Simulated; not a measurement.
# C(111) with F on 25 % of the top atoms and H on the rest: bands and core levels

What would XPS and angle-resolved spectra of C(111) with F on 25 % of the top atoms and H on the rest look like?

Calculated with an electronic-structure code; DFT, PBE, plane-wave PAW, default files, scalar-relativistic.

Most raw output is cut from this account.

### Step 1. The structure

The cell holds 32 atoms: 1 F, 7 H and 24 C. Cell: a = 5.044 Å, b = 5.044 Å, c = 21.024 Å, α = 90.0°, β = 90.0°, γ = 60.0°. It derives from C. How the cell was made: terminated face; group: F; share of top atoms: 0.25; rest: H; oxygen in back bonds: 0; lower face: H. Regions: ad, 4 atoms (1 F and 3 H); L1, 4 atoms (4 C); L2, 4 atoms (4 C); L3, 4 atoms (4 C); mid, 4 atoms (4 C); rest, 12 atoms (8 C and 4 H). Vacuum lies along c.

### Step 2. Relaxation

Levels and vacuum steps follow bond lengths, so the atoms are relaxed first. 12 atoms are held to stand for the bulk. A dipole correction cancels the field between unlike faces.

Input file input.yaml:

```yaml
crystal:
  lattice:
    - [5.044499777, 0.0, 0.0]
    - [2.5222498885, 4.3686649563, 0.0]
    - [0.0, 0.0, 21.0236689229]
  atoms:
    - { symbol: F, position: [0.0, 0.0, 0.667041941] }
    - { symbol: H, position: [0.5, 0.0, 0.654674927] }
    - { symbol: H, position: [0.0, 0.5, 0.654674927] }
    - { symbol: H, position: [0.5, 0.5, 0.654674927] }
    - { symbol: C, position: [0.0, 0.0, 0.606158182] }
    - { symbol: C, position: [0.5, 0.0, 0.606158182] }
    - { symbol: C, position: [0.0, 0.5, 0.606158182] }
    - { symbol: C, position: [0.5, 0.5, 0.606158182] }
[... 20 atom lines left out ...]
    - { symbol: H, position: [0.0, 0.0, 0.332958059] }
    - { symbol: H, position: [0.5, 0.0, 0.332958059] }
    - { symbol: H, position: [0.0, 0.5, 0.332958059] }
    - { symbol: H, position: [0.5, 0.5, 0.332958059] }
kpoints:
  mp_grid: { grid: [6, 6, 1] }
scf:
  occupations: { method: fermi_dirac, width: 0.02 }
  n_extra_bands: 23
hamiltonian:
  xc: pbe
  pseudopotentials: { kind: paw }
output:
  forces: true
  write_potential: true
  volumetric_format: []
efield:
  axis: 3
  dipole_correction: true
relax:
  f_tol: 0.03
  max_steps: 70
  constraints: [{ sites: [20, 21, 22, 23, 24, 25, 26, 27, 28, 29, 30, 31] }]
```

Run with:

```console
> dft run input.yaml --threads 4 --pin off --max-ram 11264MiB --backend cpu --events-out ev --progress --plain --runs-dir out
```

Elapsed: 47 s, on 4 threads of Arm Neoverse V1, shared host; peak memory 1.1 GiB; 3.1 min of CPU time.

Step by step:

| step | energy less that of the first step (eV) | largest force component (eV/Å) |
| --- | --- | --- |
| 1 | 0.0000 | 5.6233 |
| 2 | -0.5843 | 2.7983 |
| 3 | -0.7108 | 0.8395 |
| 4 | -0.6538 | 1.0417 |
| 5 | -0.7229 | 0.1385 |
| 6 | -0.7234 | 0.0324 |
| 7 | -0.7235 | 0.0014 |

Relaxation step 4 was tried and not accepted.

The run keeps the 6 symmetry operations that it works with, so distortions that break them were not tested.

The atoms that moved most (Å):

```
atom      dx      dy      dz  length
  F1   0.000   0.000   0.116   0.116
  H2   0.000   0.003   0.072   0.072
  H3   0.002  -0.001   0.072   0.072
  H4  -0.002  -0.001   0.072   0.072
  C5   0.000   0.000  -0.031   0.031
  C9   0.000   0.005   0.011   0.012
 C12   0.004  -0.002   0.011   0.012
 C11  -0.004  -0.002   0.011   0.012
```

Numbers from this step:

| Quantity | Value |
| --- | --- |
| free energy | -6940.6338 eV |
| Fermi energy | 2.583 eV |
| symmetry operations | 6 |
| gap on the k-mesh | 2.893 eV |
| ionisation potential, upper face | 5.029 eV |
| upper vacuum level less the lowest empty level (Kohn–Sham affinity) | 2.136 eV |
| ionisation potential, lower face | 3.693 eV |

The relaxation ends 23 meV an atom lower, with a largest force component of 0.0014 eV/Å on the free atoms.

### Step 3. Layer-resolved bands, DOS and potential

The main run: bands along the zone's path, each state's share in the top and middle regions, the DOS and the planar potential. The cell holds 4 small cells, so the bands are unfolded.

Input file input.yaml:

```yaml
crystal:
  lattice:
    - [5.044499777, 0.0, 0.0]
    - [2.5222498885, 4.3686649563, 0.0]
    - [0.0, 0.0, 21.0236689229]
  atoms:
    - { symbol: F, position: [0.0, 0.0, 0.6725547361] }
    - { symbol: H, position: [0.4996798953, 0.0006402094, 0.6581028734] }
    - { symbol: H, position: [0.0006402094, 0.4996798953, 0.6581028734] }
    - { symbol: H, position: [0.4996798953, 0.4996798953, 0.6581028734] }
    - { symbol: C, position: [0.0, 0.0, 0.6046737968] }
    - { symbol: C, position: [0.4995483414, 0.0009033172, 0.6057007742] }
    - { symbol: C, position: [0.0009033172, 0.4995483414, 0.6057007742] }
    - { symbol: C, position: [0.4995483414, 0.4995483414, 0.6057007742] }
[... 20 atom lines left out ...]
    - { symbol: H, position: [0.0, 0.0, 0.332958059] }
    - { symbol: H, position: [0.5, 0.0, 0.332958059] }
    - { symbol: H, position: [0.0, 0.5, 0.332958059] }
    - { symbol: H, position: [0.5, 0.5, 0.332958059] }
kpoints:
  mp_grid: { grid: [6, 6, 1] }
scf:
  occupations: { method: fermi_dirac, width: 0.02 }
  n_extra_bands: 23
hamiltonian:
  xc: pbe
  pseudopotentials: { kind: paw }
output:
  forces: true
  write_potential: true
  volumetric_format: []
  dos:
    projected:
      site_lists:
        adsorbate: [0, 1, 2, 3]
        layer_1: [4, 5, 6, 7]
        layer_2: [8, 9, 10, 11]
        layer_3: [12, 13, 14, 15]
        middle: [16, 17, 18, 19]
        other_layers: [20, 21, 22, 23, 24, 25, 26, 27, 28, 29, 30, 31]
    de: 0.05
    e_range: [-30, 12]
    method: { smearing: { sigma: 0.12, scheme: gaussian } }
  eigenstates:
    kpoints:
      - [0.33333333, -0.33333333, 0.0]
      - [0.25, -0.375, 0.0]
      - [0.16666667, -0.41666667, 0.0]
      - [0.08333333, -0.45833333, 0.0]
      - [0.0, 0.5, 0.0]
      - [-0.08333333, 0.45833333, 0.0]
      # [... 29 more points ...]
      - [0.25, 0.5, 0.0]
      - [0.29166667, -0.41666667, 0.0]
    e_range: [-8.0, 6.0]
    unfold:
      supercell_matrix: [[2, 0, 0], [0, 2, 0], [0, 0, 1]]
      layers:
        axis: 3
        edges: [0.142696, 0.439015, 0.439115, 0.561362, 0.561462, 0.862814]
efield:
  axis: 3
  dipole_correction: true
```

Elapsed: 95 s, on 4 threads; peak memory 1.7 GiB.

This step gave:

* Fermi energy: 2.579 eV
* gap on the k-mesh: 2.894 eV
* zero of energy: valence-band maximum
* share of occupied states in no projected shell: 0.0039 of the occupied states in the window
* upper vacuum level less the lowest empty level (Kohn–Sham affinity): 2.135 eV

A(k,E), total over k along the path and E. Zero: valence-band maximum.

Ten even steps from '0' (0.01 eV⁻¹) to '9' (3.69 eV⁻¹), each cell a mean:
```
223211446568995234444333211232
000121232432223433423333432100
000012234234443235332233210000
000001213432222442232211000000
000000121244444311310000000000
000000013112221122000000000000
000000000232223310000000000000
000000000001210000000000000000
000000000000000000000000000000
000000000000000000000000000000
000000000000000000000000000000
000000000003541000000000000000
000000000144335310000000000000
000000012446775332000000000000
000000223576667744410000000000
000012124545456443354210000000
000220144341012542323555421000
112111444420001244233222343211
333335554410001344543333323433
653234445333333344445433332246
333344233101111022222455443333
221332331000000003221221235532
```
Columns: k along the path (Å⁻¹) from 0 to 3.93; rows upwards: E (eV) from -6.25 to 7.15.

A(k,E), top over k along the path and E. Zero: valence-band maximum.

Ten even steps from '0' (0.00 eV⁻¹) to '9' (1.25 eV⁻¹), each cell a mean:
```
111112234457874223366433211111
000012312322222322432222221100
110011464333333235431112210011
000010025222222244211111000000
000000001553235530011000000000
000000000014552100000000000000
000000000000000000000000000000
000000000000000000000000000000
000000000000000000000000000000
000000000000000000000000000000
000000000000000000000000000000
000000000002431000000000000000
000000000133233200000000000000
000000012347995321000000000000
000000223486557743310000000000
000012124644335453343110000000
001221144431112543422444421100
222212544310001244243222233222
444446565421111345544444324444
433333445443443445445444543334
332234333111111123223566554223
321333331000000013222222235533
```
Columns: k along the path (Å⁻¹) from 0 to 3.93; rows upwards: E (eV) from -6.25 to 7.15.

A(k,E), middle over k along the path and E. Zero: valence-band maximum.

Values in eV⁻¹, 12 rows by 16 columns, each cell a mean:
```
0.14 0.18 0.10 0.20 0.37 0.53 0.78 0.64 0.27 0.22 0.21 0.33 0.29 0.39 0.21 0.15
0.06 0.05 0.07 0.08 0.11 0.13 0.13 0.13 0.17 0.24 0.28 0.36 0.49 0.17 0.05 0.06
0.01 0.01 0.01 0.02 0.03 0.03 0.04 0.04 0.03 0.07 0.11 0.07 0.05 0.03 0.02 0.01
0.00 0.00 0.00 0.01 0.02 0.04 0.04 0.04 0.03 0.01 0.01 0.01 0.01 0.01 0.00 0.00
0.00 0.00 0.00 0.00 0.01 0.01 0.02 0.02 0.01 0.01 0.01 0.01 0.01 0.00 0.00 0.00
0.00 0.00 0.00 0.01 0.01 0.03 0.06 0.04 0.02 0.01 0.01 0.01 0.01 0.00 0.00 0.00
0.00 0.00 0.01 0.01 0.04 0.33 0.65 0.57 0.17 0.03 0.01 0.01 0.01 0.01 0.00 0.00
0.01 0.01 0.03 0.18 0.41 0.64 0.56 0.56 0.61 0.38 0.07 0.03 0.02 0.01 0.01 0.01
0.02 0.04 0.28 0.24 0.52 0.64 0.84 0.84 0.54 0.38 0.60 0.46 0.30 0.12 0.03 0.02
0.12 0.31 0.17 0.47 0.48 0.48 0.06 0.17 0.54 0.52 0.19 0.29 0.42 0.52 0.31 0.12
0.65 0.37 0.47 0.54 0.59 0.25 0.18 0.19 0.41 0.52 0.62 0.43 0.27 0.22 0.37 0.64
0.31 0.30 0.40 0.29 0.33 0.05 0.04 0.04 0.13 0.26 0.24 0.39 0.47 0.42 0.44 0.34
```
Columns: k along the path (Å⁻¹) from 0 to 3.93; rows upwards: E (eV) from -6.25 to 7.15.

A(k,E), bottom over k along the path and E. Zero: valence-band maximum.

Values in eV⁻¹, 12 rows by 16 columns, each cell a mean:
```
0.39 0.50 0.34 0.30 0.42 0.46 0.60 0.49 0.35 0.40 0.44 0.70 0.56 0.40 0.38 0.40
0.03 0.04 0.43 0.32 0.23 0.24 0.26 0.25 0.26 0.28 0.59 0.39 0.32 0.14 0.04 0.03
0.01 0.01 0.03 0.47 0.41 0.18 0.21 0.21 0.17 0.61 0.29 0.05 0.03 0.01 0.01 0.01
0.00 0.00 0.01 0.03 0.36 0.65 0.59 0.62 0.64 0.14 0.02 0.01 0.01 0.01 0.00 0.00
0.00 0.00 0.01 0.01 0.03 0.07 0.14 0.11 0.04 0.02 0.01 0.01 0.01 0.00 0.00 0.00
0.00 0.00 0.01 0.01 0.02 0.03 0.07 0.05 0.02 0.01 0.01 0.01 0.01 0.00 0.00 0.00
0.00 0.00 0.01 0.01 0.03 0.27 0.58 0.49 0.14 0.02 0.01 0.01 0.01 0.01 0.00 0.00
0.01 0.01 0.02 0.12 0.32 0.78 0.96 0.93 0.59 0.28 0.05 0.02 0.02 0.01 0.01 0.01
0.01 0.03 0.19 0.19 0.55 0.62 0.33 0.42 0.63 0.49 0.43 0.31 0.20 0.08 0.02 0.01
0.07 0.22 0.15 0.46 0.54 0.25 0.05 0.09 0.43 0.41 0.45 0.47 0.47 0.41 0.22 0.07
0.71 0.43 0.50 0.64 0.60 0.28 0.25 0.26 0.39 0.56 0.45 0.49 0.53 0.50 0.44 0.70
0.34 0.40 0.55 0.44 0.20 0.06 0.06 0.05 0.09 0.31 0.25 0.31 0.32 0.49 0.61 0.37
```
Columns: k along the path (Å⁻¹) from 0 to 3.93; rows upwards: E (eV) from -6.25 to 7.15.

Peaks of A(k,E) at the labelled points: for each region the eleven nearest the zero at most, each over 6 % of that point's highest, less those above the energy where the solved bands run out; weight and spread sum the levels within three half widths or 0.3 eV, so near peaks share levels. Peaks of the spectral function, the first 40 of 103 rows:

```csv
point,weight on,E (eV),A (1/eV),weight near the peak,rms spread of levels (eV)
K,total,-6.07,0.865,0.666,0.19
K,total,-5.69,1.225,0.954,0.252
K,total,-5.43,1.298,1.708,0.286
K,total,-4.93,3.737,2.083,0.091
K,total,-4.37,2.006,1.083,0.166
K,total,-3.29,0.485,0.248,0.1
K,total,5.55,0.541,0.26,0.125
K,total,5.99,0.296,0.331,0.207
K,top,-6.07,0.493,0.41,0.191
K,top,-5.69,0.619,0.53,0.247
K,top,-4.87,0.592,0.387,0.242
K,top,-4.35,1.027,0.558,0.101
K,top,-3.31,0.359,0.211,0.11
K,top,-2.01,0.078,0.039,0.141
K,top,5.55,0.358,0.179,0.132
K,top,5.99,0.206,0.238,0.214
K,middle,-6.05,0.174,0.086,0.178
K,middle,-5.41,0.489,0.445,0.218
K,middle,-4.89,1.406,0.788,0.098
K,middle,-4.43,0.638,0.511,0.261
K,middle,-3.29,0.094,0.035,0.074
K,middle,5.55,0.149,0.07,0.088
K,bottom,-5.69,0.367,0.199,0.215
K,bottom,-4.97,1.859,1.033,0.081
K,bottom,-4.35,0.397,0.143,0.076
Γ,total,-4.87,2.107,1.047,0.065
Γ,total,-3.99,0.324,0.095,0
Γ,total,-1.97,4.498,1.983,0
Γ,total,-1.45,2.871,2.921,0.195
Γ,total,-1.05,4.626,2.921,0.195
Γ,total,-0.01,4.365,1.989,0
Γ,total,2.89,2.206,0.997,0
Γ,total,4.03,1.961,1.696,0.218
Γ,total,4.45,2.246,1.696,0.218
Γ,total,5.23,1.212,1.314,0.187
Γ,total,5.63,2.391,1.391,0.189
Γ,top,-5.57,0.211,0.094,0.094
Γ,top,-4.85,0.854,0.467,0.097
Γ,top,-3.99,0.25,0.095,0
Γ,top,-2.77,0.195,0.066,0.087
```

The DOS has structure finer than the step of the table below, so its rows give means over 2 eV, whole bins alone (the curve runs from -27.0 to 7.98 eV). Peaks (eV: height): total -5.1: 12.3, -4.8: 15.8, -4.5: 15.4, 7.2: 13.8; C 2p -5.6: 9.85, -4.8: 12.4, -4.5: 11.2, -2.8: 10.3; C 2s -15.5: 5.04, -14.6: 6.23, -13.5: 3.71, -10.9: 3.53; F 2p -8.2: 1.21, -5.1: 1.44, -4.5: 1.71, -3.5: 1.34; H 1s -4.8: 1.47, -4.3: 1.81, 5.8: 1.45, 7.7: 1.10.

Table of DOS by E, zero at the valence-band maximum; means over each step; values in states/eV/cell:

```
E (eV)   total     C 2p     C 2s     F 2p     H 1s     F 2s
   -26   0.931   0.0963   0.0708   0.0157  0.00295    0.744
   -24  0.0690  0.00715  0.00523  0.00116   2.1e-4   0.0551
   -22       0        0        0        0        0        0
   -20   0.903    0.219    0.656   4.8e-4   0.0175  0.00413
   -18    2.33    0.800     1.43  0.00322   0.0593   0.0140
   -16    3.64     1.33     2.15   0.0106    0.103   0.0205
   -14    4.04     1.61     2.25   0.0219    0.129   0.0168
   -12    3.85     2.21     1.37   0.0473    0.176   0.0173
   -10    5.13     3.21     1.52    0.120    0.232   0.0215
    -8    7.16     5.20    0.892    0.504    0.486   0.0339
    -6    8.97     7.08    0.587    0.729    0.532  0.00294
    -4    11.2     8.84    0.409     1.10    0.832  0.00147
    -2    6.05     5.39    0.117    0.168    0.353   3.3e-4
     0   0.698    0.674   0.0113  0.00460  0.00452   1.4e-5
     2  0.0708  0.00874  0.00250   8.2e-5   0.0146   7.8e-6
     4    2.27    0.380    0.191   0.0258    0.446   0.0117
     6    8.48     2.80     1.30    0.106    0.818   0.0293
```

Sums over each group's atoms; a table of it gives point samples, which can step over narrow peaks. DOS of the group against E, zero at the valence-band maximum; 7 of 14 lines; values in states/eV:

```csv
E (eV),other layers: C 2p,layer 1: C 2p,layer 2: C 2p,middle: C 2p,layer 3: C 2p,adsorbate: F 2p,other layers: C 2s
-22,0,0,0,0,0,0,0
-20,0.0854,0.0492,0.0446,0.0477,0.0479,6.5e-4,0.230
-18,0.0764,0.0416,0.0387,0.0740,0.0730,0.00122,0.203
-16,0.553,0.244,0.327,0.376,0.387,0.0118,0.855
-14,0.196,0.0809,0.114,0.126,0.145,0.00822,0.320
-12,0.470,0.273,0.296,0.152,0.149,0.0185,0.327
-10,1.84,0.913,0.844,0.876,0.832,0.171,1.08
-8,2.28,1.36,0.774,1.05,1.07,0.740,0.415
-6,3.08,1.37,1.28,1.36,1.35,0.367,0.224
-4,3.29,1.69,1.50,1.66,1.54,1.34,0.100
-2,1.87,0.831,1.13,0.955,0.969,0.130,0.0439
0,0.175,0.0785,0.0431,0.104,0.112,0.00200,0
2,0,0,0,0,0,0,0
4,0.241,0.0735,0.00498,0.0359,0.0149,0.0115,0.139
6,0.696,0.518,0.257,0.427,0.378,0.0792,0.515
```

Simulated valence spectra by photon energy, shown to 13 eV, since a deeper line would dwarf them at some energies; the 100 % can be that line's tail at the edge; this run's widths, added to any smearing of the DOS itself: Gaussian 0.2 eV, Lorentzian 0.1 eV. The intensity by binding energy, zero at the valence-band maximum; values in % of the maximum within 13 eV:

```csv
binding energy (eV),21.2 eV,40.8 eV,60 eV,1486.7 eV,5950 eV
-1,0.404,0.360,0.329,0.210,0.155
0,4.30,3.29,2.71,0.828,0.373
1,14.8,11.5,9.56,3.35,1.79
2,45.6,36.4,30.8,11.3,6.12
3,62.7,54.6,49.2,18.8,9.16
4,84.0,84.7,84.1,39.1,20.1
5,83.5,80.5,78.5,46.5,30.3
6,69.8,61.5,56.5,41.1,31.6
7,47.0,42.6,39.7,35.3,29.2
8,59.8,60.2,60.2,65.9,57.8
9,26.9,26.3,25.9,49.4,48.0
10,39.4,38.0,37.5,86.6,86.3
11,38.7,38.3,37.4,89.3,89.5
12,-,14.2,13.7,32.9,33.0
```

Maxima picked by a test of local sharpness, so broad peaks and shoulders can be missing; peaks within 0.45 eV of a curve's cut are left out. Valence peaks, by row, the first 40 of 69 rows:

```csv
photon energy (eV),binding energy (eV),height (% of the maximum within 13 eV),main shell,its share (%)
21.2,10.1,41.84,C 2p,82.45
21.2,9.096,32.22,C 2p,83.65
21.2,8.246,65.77,C 2p,79.81
21.2,7.546,61.78,C 2p,85.83
21.2,7.196,54.38,C 2p,87.79
21.2,5.646,77.36,C 2p,86.8
21.2,4.796,94.01,C 2p,82.66
21.2,4.396,100,C 2p,78.55
21.2,3.396,73.77,C 2p,87.45
21.2,2.796,69.95,C 2p,91.78
21.2,2.046,46.09,C 2p,92.33
21.2,1.496,39.5,C 2p,90.09
21.2,0.8462,18.28,C 2p,97.16
40.8,14.6,35.5,C 2p,48.32
40.8,11.6,34.72,C 2p,66.66
40.8,10.9,44.17,C 2p,68.56
40.8,10.1,40.74,C 2p,64.07
40.8,9.096,31.28,C 2p,65.64
40.8,8.246,71.02,C 2p,57.23
40.8,7.546,56.36,C 2p,72.43
40.8,7.196,48.97,C 2p,73.99
40.8,6.346,65.7,C 2p,61.55
40.8,5.646,71.43,C 2p,71.19
40.8,4.396,100,C 2p,58.85
40.8,3.446,72.96,C 2p,65.34
40.8,2.796,60.12,C 2p,80.91
40.8,2.046,36.93,C 2p,87.23
60,25.15,50.61,F 2s,81.24
60,14.6,38.87,C 2s,60.61
60,11.6,34,C 2p,54.11
60,10.9,42.84,C 2p,56.21
60,10.1,40.51,C 2p,51.23
60,8.246,73.25,C 2p,44.12
60,7.546,52.56,C 2p,61.75
60,7.196,45.46,C 2p,63.37
60,6.396,65.85,C 2p,47.76
60,5.596,67.51,C 2p,58.08
60,4.396,100,F 2p,47.41
60,3.446,71.91,C 2p,52.72
60,2.796,53.59,C 2p,72.17
```

From the valence-band maximum. Planar mean, electrostatic potential against z:

z (Å), planar mean, electrostatic potential (eV) and a bar from the least value:
```
      0.0        4.4 #############################
      0.5        4.1 #############################
      1.0        3.8 ############################
      1.5        3.7 ############################
      2.0        3.7 ############################
      2.5        3.7 ############################
      3.0        3.7 ############################
      3.5        3.7 ############################
      4.0        3.7 ############################
      4.5        3.7 ############################
      5.0        3.7 ############################
      5.5        3.6 ############################
      6.0        3.4 ############################
      6.5        2.4 ###########################
      7.0       -1.3 #######################
      7.5       -1.5 ######################
      8.0      -14.5 #######
      8.5      -19.1 #
      9.0       -7.6 ###############
      9.5       -1.5 ######################
     10.0      -13.3 ########
     10.5      -19.8 #
     11.0       -9.4 #############
     11.5       -1.2 #######################
     12.0      -11.7 ##########
     12.5      -20.3 
     13.0      -10.4 ############
     13.5       -0.3 ########################
     14.0       -1.3 ######################
     14.5        2.4 ###########################
     15.0        4.7 ##############################
     15.5        5.0 ##############################
     16.0        5.0 ##############################
     16.5        5.0 ##############################
     17.0        5.0 ##############################
     17.5        5.0 ##############################
     18.0        5.0 ##############################
     18.5        5.0 ##############################
     19.0        5.0 ##############################
     19.5        5.0 ##############################
     20.0        5.0 ##############################
     20.5        4.7 ##############################
```

[end of part 1 of 2]

[Logs are printed without paths, hosts, clocks, repeated set-up lines and the standing remarks that a program may print on its own settings, such as how far it seeks lower states.]

[Hosts, paths, dates, database ids (printed as entryN), source tags and the programs' standing remarks are cut or masked in the printed files.]

[Maps of the electrostatic potential energy from the program leave out the sawtooth potential of an applied field or a dipole correction, so their vacuum need not be flat; work functions include it.]
